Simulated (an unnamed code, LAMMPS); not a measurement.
# Amorphous ZrO2 (384 atoms): where an added charge goes, part 2 of 4

Does an extra electron or hole in amorphous ZrO2 (384 atoms) stay spread out, or do the atoms trap it?

unnamed code; Kohn-Sham DFT, r2SCAN, PAW (set soft_1), plane waves.

The cell: 128 Zr and 256 O. The quench rate of 500 K/ps far exceeds what a furnace or splat quench reaches. The starting topology of bonds comes from the classical model. Sampling is at Γ alone, for a cell whose shortest periodic width is 17 Å.

So far. Step 2 (Single point at the start): The r.m.s. force at the start is 0.64 eV/Å. Step 3 (Relaxation): The relaxation converged after 18 steps, 20.0 eV below its start, with a largest force component of 0.038 eV/Å.

### 4. Single point at the relaxed geometry

The electronic structure is read at the final geometry, in a run of its own.

Input file input.yaml:

```yaml
crystal:
  lattice:
    - [16.94083, 0.0, 0.0]
    - [0.0, 16.94083, 0.0]
    - [0.0, 0.0, 16.94083]
  atoms:
    - { symbol: Zr, position: [0.65014, 0.8864, 0.81222] }
    - { symbol: Zr, position: [0.29263, 0.24898, 0.8768] }
    - { symbol: Zr, position: [0.38273, 0.0155, 0.22925] }
    - { symbol: Zr, position: [0.19481, 0.84726, 0.90473] }
    - { symbol: Zr, position: [0.96876, 0.7672, 0.02372] }
    - { symbol: Zr, position: [0.53893, 0.38508, 0.33757] }
    [... 372 atom lines left out ...]
    - { symbol: O, position: [0.66946, 0.58845, 0.49401] }
    - { symbol: O, position: [0.48976, 0.95697, 0.61626] }
    - { symbol: O, position: [0.93261, 0.39023, 0.40212] }
    - { symbol: O, position: [0.76146, 0.43307, 0.0783] }
    - { symbol: O, position: [0.05557, 0.1785, 0.15333] }
    - { symbol: O, position: [0.5582, 0.9046, 0.0346] }
kpoints:
  mp_grid: { grid: [1, 1, 1] }
hamiltonian:
  xc: r2scan
  pseudopotentials: { kind: paw, paw: { folder: soft_1 } }
scf:
  occupations: { method: fixed }
output:
  forces: true
  stress: true
  populations: true
  dos:
    method: { smearing: { sigma: 0.1 } }
    de: 0.1
    projected: { site_lists: { O: [O], Zr: [Zr] } }
  eigenvalues: true
  write_density: true
  write_potential: true
  volumetric_format: npy
  elf: true
```

On the command line:

```
> dft run input.yaml --threads 32 --pin off --max-ram 92160MiB --backend cuda --events-out ev --progress --plain --runs-dir out --max-vram 78GiB
```

The program printed:

```text
[...]
GPU FFT provider: cuFFT
GPU libraries: cuBLAS 13.8.1, cuFFT 12.4.0, cuSOLVER 12.3.2
[...]
Crystal: 384 atoms, lattice volume = 4861.878 Å³
Basis set: ecut = 500 eV, 123809 PW (Γ), exchange–correlation on 500×500×500 points (64 copies of the dense FFT grid, shifted against one another)
Bands: 1920, of which v1, the nominal top of the filled ones, is band 1536 counted from 1 (1535 counted from 0)
Symmetry: 1 space group operations
[...]
k-points: 1
[...]
GPU buffer pool allocated for 1953125 grid points (all kernels)
[...]
SCF iter   1: F=—  HF=-683219.259494 eV  |F-HF|=—  |Δ(HF+E_count)|=         —  Δρ=6.07e-2  dr2=1.97e2  dr2_τ=3.34e1  ethr=3.10e-3  ⟨swp⟩=5.0  Hψ=5692  notcnv=0  defer=377
[...]
SCF iter  13: F=-683225.222906 eV  HF=-683225.222906 eV  |F-HF|=2.19e-8  |Δ(HF+E_count)|=   1.08e-7  Δρ=9.41e-7  dr2=4.18e-8  dr2_τ=3.69e-9  ethr=3.26e-12  ⟨swp⟩=19.0  Hψ=15714  notcnv=0
SCF 1 converged in 13 iterations: F = -683225.222906 eV  dr2 = 4.18e-8
[...]
SCF converged after 13 iterations
Free energy (F): -683225.222906 eV
[...]
Internal energy: -683225.222906 eV  (E = F + TS)
E sigma→0 (E₀):  -683225.222906 eV
Fermi energy:    9.169290 eV
[...]
--- Forces (eV/Å), atoms counted from 1 ---
[... 384 lines of forces left out ...]
  max |Σ_I F_I| component: 7.81e-5 eV/Å
--- Stress (GPa, compression-positive) ---
       -3.786974       0.615367       0.214464
        0.615367      -0.889402      -0.785139
        0.214464      -0.785139      -2.802065
  P = ⅓ Tr σ = -2.4928 GPa (-24.928 kbar)
--- Band table (eV) ---
[... left out ...]
--- Löwdin populations: 384 sites ---
  site symbol       q [e]
[... 384 lines, one an atom, left out ...]
  spilling = 0.004308 (of n_electrons = 3072.000000)
```

It took 22 s on 1 × NVIDIA GB200 with 32 threads of Arm Neoverse V2, shared host; peak memory 6.1 GiB.

That memory is the host's; the program planned 26.2 GiB on the GPU.

The run gave:

```yaml
free_energy: -683225.2229 eV
free_energy_per_atom: -1779.2324 eV/atom
scf_cycles: 13
pressure: -2.493 GPa
r_m_s_force_component: 0.00669 eV/Å
longest_force: 0.04234 eV/Å
fermi_energy: 9.169 eV
spacing_of_highest_filled_and_lowest_empty_level: 3.788 eV
spilling_of_the_projection: 0.004308
```

Löwdin charges by element and coordination (they lack the spilled electrons, 0.034 e an atom on average):

```
element  coordination  atoms  mean charge (e)  spread   least    most
      O           all    256           -0.727  0.0281  -0.794  -0.641
      O             2      8           -0.677  0.0164  -0.706  -0.656
      O             3    190           -0.724  0.0252  -0.790  -0.641
      O             4     57           -0.747  0.0245  -0.794  -0.683
      O             5      1           -0.754       0  -0.754  -0.754
     Zr           all    128             1.56  0.0365    1.47    1.64
     Zr             5      4             1.58  0.0364    1.55    1.64
     Zr             6     76             1.56  0.0347    1.47    1.63
     Zr             7     41             1.56  0.0363    1.48    1.63
     Zr             8      7             1.56  0.0488    1.49    1.61
```

Density of states as counts of states in windows of 1 eV (from the Fermi level), total and some projections:

```
from (eV)  to (eV)  total    O p   Zr d
      -10       -6    0.0    0.0    0.0
       -6       -5    3.9    2.7    1.0
       -5       -4  268.2  187.1   68.8
       -4       -3  331.0  247.1   69.5
       -3       -2  333.8  274.6   44.0
       -2       -1  371.4  330.9   27.5
       -1        0  225.1  209.7   10.0
        0        1    3.2    3.0    0.2
        1        3    0.0    0.0    0.0
        3        4   19.8    2.0   16.8
        4        5  232.6   23.4  197.3
```

With fixed occupations the program's Fermi level is the highest filled level; weight inside the gap is the broadening of levels at its edges.

Between -26 and -10 eV lie 512 more states.

The stored curve holds about 2049 of the 3072 electrons; the rest, give or take the few that broadening carries across the Fermi level, lie in deeper levels below its range.

Not all projections were asked for or kept, so they needn't add up to the total.

The levels nearest the highest filled one (over half full), pooled over k-points and spins:

```
level less the highest filled one (eV)  occupation
                                -0.184           2
                                -0.146           2
                                -0.109           2
                               -0.0839           2
                               -0.0544           2
                                     0           2
                                  3.79           0
                                  3.81           0
                                  3.84           0
                                  3.84           0
                                  3.86           0
                                  3.89           0
```

Between filled and empty levels lie 3.79 eV (at Γ alone); a semilocal functional tends to put such gaps too low. In a disordered cell it changes from sample to sample, and tail or defect levels can set it. Mean Löwdin charges: O -0.73, Zr +1.56 e (they miss 0.43 % of the electrons, so they add up to more than the cell's charge). The largest share in the top eV of filled states is O p (94 % of the projected weight), and in the lowest eV of empty states Zr d (87 % of the projected weight).

### 5. An extra electron, atoms held

The electron count changes by one with the atoms held: a vertical process, on a uniform background, with spin and a narrow Fermi–Dirac smearing. Its energy against the neutral cell hangs on the program's zero of potential.

Input file input.yaml:

```yaml
crystal:
  lattice:
    - [16.94083, 0.0, 0.0]
    - [0.0, 16.94083, 0.0]
    - [0.0, 0.0, 16.94083]
  atoms:
    [... the 384 atom lines of step 4 ...]
total_charge: -1
kpoints:
  mp_grid: { grid: [1, 1, 1] }
hamiltonian:
  xc: r2scan
  pseudopotentials: { kind: paw, paw: { folder: soft_1 } }
scf:
  occupations: { method: fermi_dirac, width: 0.01 }
  lower_state_search: "off"
output:
  forces: true
  stress: true
  populations: intrinsic
  dos:
    method: { smearing: { sigma: 0.1 } }
    de: 0.1
    projected: { site_lists: { O: [O], Zr: [Zr] } }
  eigenvalues: true
  write_density: true
  write_potential: true
  volumetric_format: npy
magnetization:
  spin_polarized: true
  initial_magnetization: 1
```

The program printed:

```text
[...]
Crystal: 384 atoms, lattice volume = 4861.878 Å³
Basis set: ecut = 500 eV, 123809 PW (Γ), exchange–correlation on 500×500×500 points (64 copies of the dense FFT grid, shifted against one another)
Bands: 1921, of which v1, the nominal top of the filled ones, is band 1537 counted from 1 (1536 counted from 0)
Symmetry: 1 space group operations
[...]
k-points: 1
[...]
Starting moments: Σ|m| = 1 μB on 384 of 384 sites
[...]
SCF iter   1: F=-683153.583477 eV  HF=-683205.313225 eV  |F-HF|=5.17e1  |Δ(HF+E_count)|=         —  Δρ=3.02e-2 (↑3.01e-2 ↓3.02e-2)  dr2=1.95e2  dr2_τ=8.31e0  dr2_m=4.03e-2  M=1.000 μB ∫|m|=1.066 μB  β_m=1.00  ethr=3.10e-3  ⟨swp⟩=6.0  Hψ=12668  notcnv=0  defer=620
[...]
spin=Collinear: Resta preconditioning applied to the charge; magnetization (m = ρ↑ − ρ↓) channel mixes plain (no charge-response kernel on spin).
SCF iter   2: F=-683193.533313 eV  HF=-683199.915965 eV  |F-HF|=6.38e0  |Δ(HF+E_count)|=         —  Δρ=2.12e-2 (↑2.12e-2 ↓2.12e-2)  dr2=8.88e1  dr2_τ=1.11e0  dr2_m=1.18e-3  M=0.921 μB ∫|m|=1.017 μB  β_m=0.30  ethr=3.10e-3  ⟨swp⟩=3.0  Hψ=6539  notcnv=0  defer=707
[...]
SCF iter   3: F=-683203.406750 eV  HF=-683206.705506 eV  |F-HF|=3.30e0  |Δ(HF+E_count)|=    6.79e0  Δρ=1.63e-2 (↑1.63e-2 ↓1.62e-2)  dr2=4.98e1  dr2_τ=6.06e-1  dr2_m=2.90e-2  M=0.244 μB ∫|m|=0.455 μB  β_m=0.30  ethr=2.89e-3  ⟨swp⟩=1.5  Hψ=3819  notcnv=0  defer=685  κ⁻¹=1.0e0(r=1)
[...]
SCF iter  15: F=-683212.261202 eV  HF=-683212.261495 eV  |F-HF|=2.93e-4  |Δ(HF+E_count)|=   3.60e-3  Δρ=9.66e-5 (↑9.66e-5 ↓4.98e-5)  dr2=1.23e-3  dr2_τ=1.14e-4  dr2_m=1.87e-4  M=0.555 μB ∫|m|=0.610 μB  β_m=1.20  ethr=6.80e-7  ⟨swp⟩=2.0  Hψ=3822  notcnv=0  defer=665
[...]
spin-set hold released at iteration 15 (site moments contracting): the magnetisation degrees of freedom join the quasi-Newton model from the next iteration; the mixer history was flushed
SCF iter  16: F=-683212.249953 eV  HF=-683212.258854 eV  |F-HF|=8.90e-3  |Δ(HF+E_count)|=   2.64e-3  Δρ=1.64e-4 (↑1.64e-4 ↓3.38e-5)  dr2=1.05e-2  dr2_τ=4.02e-5  dr2_m=2.54e-4  M=0.588 μB ∫|m|=0.649 μB  β_m=1.20  ethr=4.01e-8  ⟨swp⟩=2.5  Hψ=6272  notcnv=0  defer=665  κ⁻¹=1.0e0(r=1)
[...]
SCF 1 converged in 30 iterations: F = -683212.255514 eV  dr2 = 2.48e-8
[...]
SCF converged after 30 iterations
[...]
Free energy (F): -683212.255514 eV
[...]
Internal energy: -683212.233770 eV  (E = F + TS)
E sigma→0 (E₀):  -683212.244642 eV
Entropy (-TS):   -0.021744 eV (-0.057 meV/atom)
Fermi energy:    12.989743 eV
[...]
Σ components = -683212.255514   (vs F -683212.255514, Δ=0.00e0)
--- Forces (eV/Å), atoms counted from 1 ---
[... 384 lines of forces left out ...]
  max |Σ_I F_I| component: 7.96e-5 eV/Å
--- Stress (GPa, compression-positive) ---
       -3.835064       0.613908       0.207902
        0.613908      -0.943411      -0.765603
        0.207902      -0.765603      -2.848969
  P = ⅓ Tr σ = -2.5425 GPa (-25.425 kbar)
--- Band table (eV) ---
[... left out ...]
--- intrinsic populations: 384 sites ---
  site symbol       q [e]    m [muB]
[... 384 lines, one an atom, left out ...]
  spilling = -0.000000 (of n_electrons = 3073.000000)
```

The job ended after 57 s (1 × NVIDIA GB200 with 32 threads; peak memory 6.1 GiB).

The program notes that the stability of the SCF solution was not settled.

An extra electron, atoms held: the energy stands 13.0 eV above that of the reference, with a moment of 0.81 μB.

The levels nearest the highest filled one (over half full), pooled over k-points and spins:

```
level less the highest filled one (eV)  occupation
                                 -3.89           1
                                 -3.76           1
                                 -3.76           1
                                     0       0.539
                                0.0146       0.214
                                0.0267       0.075
                                0.0277       0.068
                                0.0278       0.068
```

### 6. An extra electron, atoms relaxed

The atoms now respond to the charge; the energy gained comes from screening by the atoms, from trapping if the charge localises, and from any strain left in the reference.

input.yaml, the sections that differ from step 5:

```yaml
output:
  forces: true
relax:
  f_tol: 0.05
  max_steps: 90
# crystal, total_charge, kpoints, hamiltonian, scf, magnetization: as in step 5
```

On the command line:

```
> dft run input.yaml --threads 32 --pin off --max-ram 143360MiB --backend cuda --events-out ev --progress --plain --runs-dir out
```

The program printed:

```text
[...]
Crystal: 384 atoms, lattice volume = 4861.878 Å³
Basis set: ecut = 500 eV, 123809 PW (Γ), exchange–correlation on 500×500×500 points (64 copies of the dense FFT grid, shifted against one another)
Bands: 1921, of which v1, the nominal top of the filled ones, is band 1537 counted from 1 (1536 counted from 0)
Symmetry: 1 space group operations
[...]
k-points: 1
[...]
Starting moments: Σ|m| = 1 μB on 384 of 384 sites
[...]
SCF iter   1: F=-683153.583402 eV  HF=-683205.313200 eV  |F-HF|=5.17e1  |Δ(HF+E_count)|=         —  Δρ=3.02e-2 (↑3.01e-2 ↓3.02e-2)  dr2=1.95e2  dr2_τ=8.31e0  dr2_m=4.03e-2  M=1.000 μB ∫|m|=1.066 μB  β_m=1.00  ethr=3.10e-3  ⟨swp⟩=6.0  Hψ=12668  notcnv=0  defer=620
[...]
SCF iter   3: F=-683203.406731 eV  HF=-683206.705499 eV  |F-HF|=3.30e0  |Δ(HF+E_count)|=    6.79e0  Δρ=1.63e-2 (↑1.63e-2 ↓1.62e-2)  dr2=4.98e1  dr2_τ=6.06e-1  dr2_m=2.90e-2  M=0.244 μB ∫|m|=0.455 μB  β_m=0.30  ethr=2.89e-3  ⟨swp⟩=1.5  Hψ=3819  notcnv=0  defer=685  κ⁻¹=1.0e0(r=1)
[...]
SCF iter  15: F=-683212.254221 eV  HF=-683212.254520 eV  |F-HF|=2.99e-4  |Δ(HF+E_count)|=   3.38e-3  Δρ=9.67e-5 (↑9.67e-5 ↓4.97e-5)  dr2=1.24e-3  dr2_τ=1.14e-4  dr2_m=1.88e-4  M=0.555 μB ∫|m|=0.610 μB  β_m=1.20  ethr=6.81e-7  ⟨swp⟩=2.0  Hψ=3814  notcnv=0  defer=665
[...]
SCF iter  16: F=-683212.246590 eV  HF=-683212.255480 eV  |F-HF|=8.89e-3  |Δ(HF+E_count)|=   9.60e-4  Δρ=1.64e-4 (↑1.64e-4 ↓3.39e-5)  dr2=1.05e-2  dr2_τ=4.01e-5  dr2_m=2.54e-4  M=0.588 μB ∫|m|=0.649 μB  β_m=1.20  ethr=4.03e-8  ⟨swp⟩=2.5  Hψ=6264  notcnv=0  defer=665  κ⁻¹=1.0e0(r=1)
[...]
SCF 1 converged in 23 iterations: F = -683212.255484 eV  dr2 = 5.00e-5
[...]
SCF 2 converged in 18 iterations: F = -683212.292069 eV  dr2 = 8.18e-7
[...]
relax step   3: F+E_penalty+E_count = -683212.33244024 eV  Δ(F+E_penalty+E_count) = -4.037e-2 eV  max|allowed force component| = 2.966e-1 eV/Å  Δτ_max = 0.0180 Å  (12 SCF iters, dr2 threshold 4.19e-6 eV, accepted)
[...]
relax step   5: F+E_penalty+E_count = -683212.38391988 eV  Δ(F+E_penalty+E_count) = -5.148e-2 eV  max|allowed force component| = 4.308e-1 eV/Å  Δτ_max = 0.0184 Å  (16 SCF iters, accepted)
[...]
relax step   7: F+E_penalty+E_count = -683212.44577310 eV  Δ(F+E_penalty+E_count) = -6.185e-2 eV  max|allowed force component| = 3.437e-1 eV/Å  Δτ_max = 0.0330 Å  (13 SCF iters, accepted)
[...]
relax step   9: F+E_penalty+E_count = -683212.53289886 eV  Δ(F+E_penalty+E_count) = -4.376e-2 eV  max|allowed force component| = 4.204e-1 eV/Å  Δτ_max = 0.0750 Å  (7 SCF iters, dr2 threshold 1.00e-4 eV, accepted)
[...]
relax step  11: F+E_penalty+E_count = -683212.57728828 eV  Δ(F+E_penalty+E_count) = -6.480e-3 eV  max|allowed force component| = 8.383e-2 eV/Å  Δτ_max = 0.0140 Å  (9 SCF iters, accepted)
[...]
relax step  12: F+E_penalty+E_count = -683212.58287129 eV  Δ(F+E_penalty+E_count) = -5.583e-3 eV  max|allowed force component| = 3.628e-2 eV/Å  Δτ_max = 0.0166 Å  (10 SCF iters, accepted)
[...]
SCF converged after 2 iterations
[...]
Free energy (F): -683212.582871 eV
[...]
Internal energy: -683212.582871 eV  (E = F + TS)
E sigma→0 (E₀):  -683212.582871 eV
Fermi energy:    12.568209 eV
[...]
--- Forces (eV/Å), atoms counted from 1 ---
[... 384 lines of forces left out ...]
  max |Σ_I F_I| component: 4.20e-5 eV/Å
--- Relaxed structure (12 steps of the walk, 10 accepted, 0 SCFs on fresh bases) ---
  F+E_penalty+E_count = -683212.58287129 eV   max|allowed force component| = 3.628e-2 eV/Å
  atoms:
[... 384 atom lines left out ...]
```

Wall time 2.1 min (1 × NVIDIA GB200 with 32 threads); peak memory 2.7 GiB.

The relaxation converged after 12 steps, 0.327 eV below its start, with a largest force component of 0.036 eV/Å.

An extra electron, atoms relaxed: the energy stands 12.6 eV above that of the reference, with a moment of 1.00 μB.

[end of part 2 of 4]

[Logs are printed without paths, hosts, clocks, repeated set-up lines and the standing remarks that a program may print on its own settings, such as how far it seeks lower states.]

[Hosts, paths, dates, database ids (printed as entryN), source tags and the programs' standing remarks are cut or masked in the printed files.]
